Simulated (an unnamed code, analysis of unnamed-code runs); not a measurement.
# GdTaO4 (P2/c): a line between two O sites for an added hole

Aim: the energy barrier that a trapped hole meets when it moves from one O atom to another one nearby in GdTaO4 (P2/c). The model is a cell of 48 host atoms.

Calculated with the unnamed code; plane-wave PAW DFT, PBEsol+U; relaxation of all atoms of a supercell at fixed charge in a uniform background; PAW set soft_1.

### Step 1. The structure

The cell holds 48 atoms: 8 Gd, 8 Ta and 32 O. Cell: a = 9.594 Å, b = 8.870 Å, c = 9.594 Å, α = 112.1°, β = 110.2°, γ = 109.4°. It derives from GdTaO4 (space group P2/c). Nearest the centre at fractional (0.612, 0.405, 0.469): O35 at 1.34 Å, O21 at 1.34 Å, Ta16 at 1.54 Å, Gd7 at 2.02 Å, O28 at 2.45 Å, O32 at 2.53 Å, O31 at 2.80 Å, Ta9 at 2.93 Å.

Hubbard terms: Gd f 6.0 eV, O p 5.0 eV. They were chosen, not fitted, to curb self-interaction in the shells named, the trial site's among them. The two sites are O21 and O35. The cell's shortest repeat is 8.9 Å. The host's moments were started antiferromagnetic in the unit cell, high spin.

### Step 2. The cell without the carrier

The neutral cell is relaxed first, from small random displacements, so that bond lengths and moments with the carrier can be set beside those of a relaxed cell without it.

File neutral.relax/input.yaml:

```yaml
crystal:
  lattice:
    - [-5.79537023, 5.49046619, 5.32125646]
    - [4.52894369, -5.49046619, 5.29342299]
    - [5.79537023, 5.49046619, -5.32125646]
  atoms:
    - { symbol: Gd, position: [0.492402, 0.375, 0.117402], spin: 7.0 }
    - { symbol: Gd, position: [0.492402, 0.875, 0.617402], spin: 7.0 }
    - { symbol: Gd, position: [0.992402, 0.375, 0.617402], spin: 7.0 }
    - { symbol: Gd, position: [0.992402, 0.875, 0.117402], spin: 7.0 }
    - { symbol: Gd, position: [0.007598, 0.125, 0.882598], spin: -7.0 }
    - { symbol: Gd, position: [0.007598, 0.625, 0.382598], spin: -7.0 }
    - { symbol: Gd, position: [0.507598, 0.125, 0.382598], spin: -7.0 }
    - { symbol: Gd, position: [0.507598, 0.625, 0.882598], spin: -7.0 }
    - { symbol: Ta, position: [0.279807, 0.375, 0.404807] }
    - { symbol: Ta, position: [0.279807, 0.875, 0.904807] }
    - { symbol: Ta, position: [0.779807, 0.375, 0.904807] }
    - { symbol: Ta, position: [0.779807, 0.875, 0.404807] }
    - { symbol: Ta, position: [0.220193, 0.125, 0.595193] }
    - { symbol: Ta, position: [0.220193, 0.625, 0.095193] }
    - { symbol: Ta, position: [0.720193, 0.125, 0.095193] }
    - { symbol: Ta, position: [0.720193, 0.625, 0.595193] }
    - { symbol: O, position: [0.223766, 0.368988, 0.584088] }
    - { symbol: O, position: [0.223766, 0.868988, 0.084088] }
    - { symbol: O, position: [0.723766, 0.368988, 0.084088] }
    - { symbol: O, position: [0.723766, 0.868988, 0.584088] }
    - { symbol: O, position: [0.4651, 0.381012, 0.354778] }
    - { symbol: O, position: [0.4651, 0.881012, 0.854778] }
    - { symbol: O, position: [0.9651, 0.381012, 0.854778] }
    - { symbol: O, position: [0.9651, 0.881012, 0.354778] }
    - { symbol: O, position: [0.276234, 0.131012, 0.415912] }
    - { symbol: O, position: [0.276234, 0.631012, 0.915912] }
    - { symbol: O, position: [0.776234, 0.131012, 0.915912] }
    - { symbol: O, position: [0.776234, 0.631012, 0.415912] }
    - { symbol: O, position: [0.0349, 0.118988, 0.645222] }
    - { symbol: O, position: [0.0349, 0.618988, 0.145222] }
    - { symbol: O, position: [0.5349, 0.118988, 0.145222] }
    - { symbol: O, position: [0.5349, 0.618988, 0.645222] }
    - { symbol: O, position: [0.259694, 0.429026, 0.083419] }
    - { symbol: O, position: [0.259694, 0.929026, 0.583419] }
    - { symbol: O, position: [0.759694, 0.429026, 0.583419] }
    - { symbol: O, position: [0.759694, 0.929026, 0.083419] }
    - { symbol: O, position: [0.404393, 0.320974, 0.830668] }
    - { symbol: O, position: [0.404393, 0.820974, 0.330668] }
    - { symbol: O, position: [0.904393, 0.320974, 0.330668] }
    - { symbol: O, position: [0.904393, 0.820974, 0.830668] }
    - { symbol: O, position: [0.240306, 0.070974, 0.916581] }
    - { symbol: O, position: [0.240306, 0.570974, 0.416581] }
    - { symbol: O, position: [0.740306, 0.070974, 0.416581] }
    - { symbol: O, position: [0.740306, 0.570974, 0.916581] }
    - { symbol: O, position: [0.095607, 0.179026, 0.169332] }
    - { symbol: O, position: [0.095607, 0.679026, 0.669332] }
    - { symbol: O, position: [0.595607, 0.179026, 0.669332] }
    - { symbol: O, position: [0.595607, 0.679026, 0.169332] }
basis:
  ecutwfc: 420
  xc_grid: 2
hamiltonian:
  xc: pbesol
  hubbard:
    sites: [{ species: Gd, l: f, u_eff: 6.0 }, { species: O, l: p, u_eff: 5.0 }]
    projectors: ortho-atomic
  pseudopotentials: { kind: paw, paw: { folder: soft_1 }, xc_functional: pbe }
kpoints:
  mp_grid: { grid: [1, 1, 1] }
magnetization:
  spin_polarized: true
  initial_magnetization: 0
  spin_locking: { lock_magnetization: hard }
scf:
  occupations: { method: fermi_dirac, width: 0.01 }
  max_iter: 120
  lower_state_search: "off"
output:
  forces: true
relax:
  f_tol: 0.02
  max_steps: 70
  random_displacement: { amplitude: 0.04, seed: 6234 }
checkpoint:
  write: "../neutral.relax.run"
  compress: false
  write_wavefunctions: true
  write_every: 100000
```

Launch:

```console
dft run input.yaml --threads 8 --pin off --max-ram 17899MiB --backend cpu --events-out ev --progress --plain --runs-dir out
```

Numbers of over 12 decimals in the logs are rounded to 6 here.

What it wrote:

```text
[... repeated set-up lines and file paths are left out, and long positions are rounded to six places ...]
Engine: dft, aarch64-unknown-linux-gnu
Pseudopotentials: kind: paw
Pseudopotential: Gd, paw, valence charge 18, recommended cutoff 420 eV (normal), soft_1/Gd.paw
Pseudopotential: Ta, paw, valence charge 13, recommended cutoff 420 eV (normal), soft_1/Ta.paw
Pseudopotential: O, paw, valence charge 6, recommended cutoff 420 eV (normal), soft_1/O.paw
Functional definition: PBEsol
  exchange = pbesol_x
  correlation = pbesol_c
Crystal: 48 atoms, lattice volume = 601.503 Å³
Basis set: ecut = 420 eV, 11725 PW (Γ), exchange–correlation on 144×120×144 points (8 copies of the dense FFT grid, shifted against one another)
Bands: 268, of which v1, the nominal top of the filled ones, is band 220 counted from 1 (219 counted from 0)
Symmetry: 1 space group operations
k-points: 1
Non-local potential: Gd, projectors of the file, l = 0: 3, l = 1: 2, l = 2: 2, l = 3: 3
Non-local potential: Ta, projectors of the file, l = 0: 3, l = 1: 2, l = 2: 2, l = 3: 1
Non-local potential: O, projectors of the file, l = 0: 2, l = 1: 2, l = 2: 1
PAW form: soft (Blöchl's): semilocal exchange-correlation on the pseudo side does not see the compensation charge
PAW frozen core: Gd, regenerated for the run's functional, and the local potential with it (the file was generated under x = pbe(κ = 0.804, μ = 0.219515), c = pbe(β = 0.066725))
PAW frozen core: Ta, regenerated for the run's functional, and the local potential with it (the file was generated under x = pbe(κ = 0.804, μ = 0.219515), c = pbe(β = 0.066725))
[...]
[... 3 atoms left out ...]
  atom  25  O      0.00107551     0.00018608    -0.00026977
  [... 2 atoms left out ...]
  atom  28  O      0.00024931     0.00097669     0.00124925
  [... 2 atoms left out ...]
  atom  31  O     -0.00075401    -0.00021708    -0.00087004
  atom  32  O     -0.00052895     0.00120039     0.00039543
  [... 2 atoms left out ...]
  atom  35  O     -0.00188575     0.00001048    -0.00155366
  [... 13 atoms left out ...]
  max |Σ_I F_I| component: 7.93e-5 eV/Å
--- Band table (eV) ---
  k-point 0 ↑: bands = ["-57.3048", "-57.3040", "-57.3024", "-57.3019", [... 260 left out ...] "16.2612", "16.2644", "16.2715", "16.2717"]
  k-point 0 ↓: bands = ["-57.3048", "-57.3040", "-57.3023", "-57.3020", [... 260 left out ...] "16.2612", "16.2644", "16.2715", "16.2717"]
Occupation matrices written to <dir>
--- Relaxed structure (5 steps of the walk, 5 accepted, 0 SCFs on fresh bases) ---
  F+E_penalty+E_count = -170238.77384466 eV   max|allowed force component| = 4.200e-3 eV/Å
  atoms:
    - { symbol: Gd, position: [0.491507, 0.375182, 0.116033] }
    - { symbol: Gd, position: [0.491512, 0.875144, 0.615984] }
[...]
- { symbol: Gd, position: [0.509020, 0.125180, 0.383484] }
    [... 1 atom left out ...]
    - { symbol: Ta, position: [0.280073, 0.375163, 0.404575] }
[...]
- { symbol: Ta, position: [0.720449, 0.625176, 0.594948] }
[...]
- { symbol: O, position: [0.466008, 0.382732, 0.356180] }
[...]
- { symbol: O, position: [0.276443, 0.132742, 0.416607] }
    [... 2 atoms left out ...]
    - { symbol: O, position: [0.776401, 0.632724, 0.416577] }
    [... 2 atoms left out ...]
    - { symbol: O, position: [0.534513, 0.117635, 0.143330] }
    - { symbol: O, position: [0.534511, 0.617625, 0.643337] }
    [... 2 atoms left out ...]
    - { symbol: O, position: [0.759254, 0.429454, 0.584233] }
    [... 13 atoms left out ...]
[key lines of the parts left out:]
SCF converged after 7 iterations
Magnetization: 0.0000 μB (220.0000 up, 220.0000 down)
Free energy (F): -170238.773845 eV
Fermi energy:    11.777990 (↑ 11.777988, ↓ 11.777991) eV
```

Run time: 25 s. Hardware: 8 threads of Arm Neoverse V2, shared host; peak memory 1.4 GiB; 3 min of CPU time.

The largest displacement from an ideal site is 0.015 Å.

(Part 1 of 3 ends here.)

[Logs are printed without paths, hosts, clocks, repeated set-up lines and the standing remarks that a program may print on its own settings, such as how far it seeks lower states.]

[Hosts, paths, dates, database ids (printed as entryN), source tags and the programs' standing remarks are cut or masked in the printed files.]
